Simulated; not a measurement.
# The potential step between two gates: 1T-SnS2 3 layers, AA

Two oppositely charged gates put a neutral stack in a displacement field D. The voltage between them is D/ε₀ times an electrical distance, shorter than the real one because the stack screens.

How it was computed: unnamed code, plane waves with PAW datasets (the program's set soft_1), PBE-D3(BJ); isolated slab, charged sheets 5 Å from the outer atoms behind model barriers, atoms held. Voltages count from the uncharged case.

```tsv
run	D/ε₀ (V/nm)	step in an electron's potential, upper less lower gate (eV)
run 1	−1.810	−1.797
run 2	0.000	0.000
run 3	0.905	0.899
run 4	1.810	1.797
run 5	2.714	2.695
run 6	3.619	?
```

Q: Estimate the withheld value from the rows shown.

A least-squares line through the 5 rows shown has slope 0.9929 and intercept 0.0001; no row lies more than 0.001 eV off it. The size of the slope, 0.993 nm, is the electrical distance; the sheets are 2.459 nm apart, and screening reaches beyond the outer atoms. At 3.619 it gives 0.9929 × 3.619 + 0.0001 = 3.593 eV, beyond the rows fitted. Rounding and scatter of the rows alone allow about ±0.001 eV there.

The run itself gives 3.590 eV: a miss of −0.003 eV, or 0.1 % of the value. Screening stays linear to within 1 % over this range.

**Limits.** The gates are model sheets, not atoms.

Wall times in the study that this comes from, which may hold more runs than are used here (PBE-D3(BJ), SnS2, 9 atoms, cutoff 420 eV), all on 4 threads of Arm Neoverse V1, shared host:

| run | k-mesh | runs | wall time |
| --- | --- | --- | --- |
| cell relaxation | 12×12×1 | 1 | 2.7 min |
| SCF, bands and DOS | 24×24×1 | 3 | 2.3 to 2.4 min each |
| SCF and bands | 24×24×1 | 3 | 2.2 to 2.4 min each |

[Logs are printed without paths, hosts, clocks, repeated set-up lines and the standing remarks that a program may print on its own settings, such as how far it seeks lower states.]
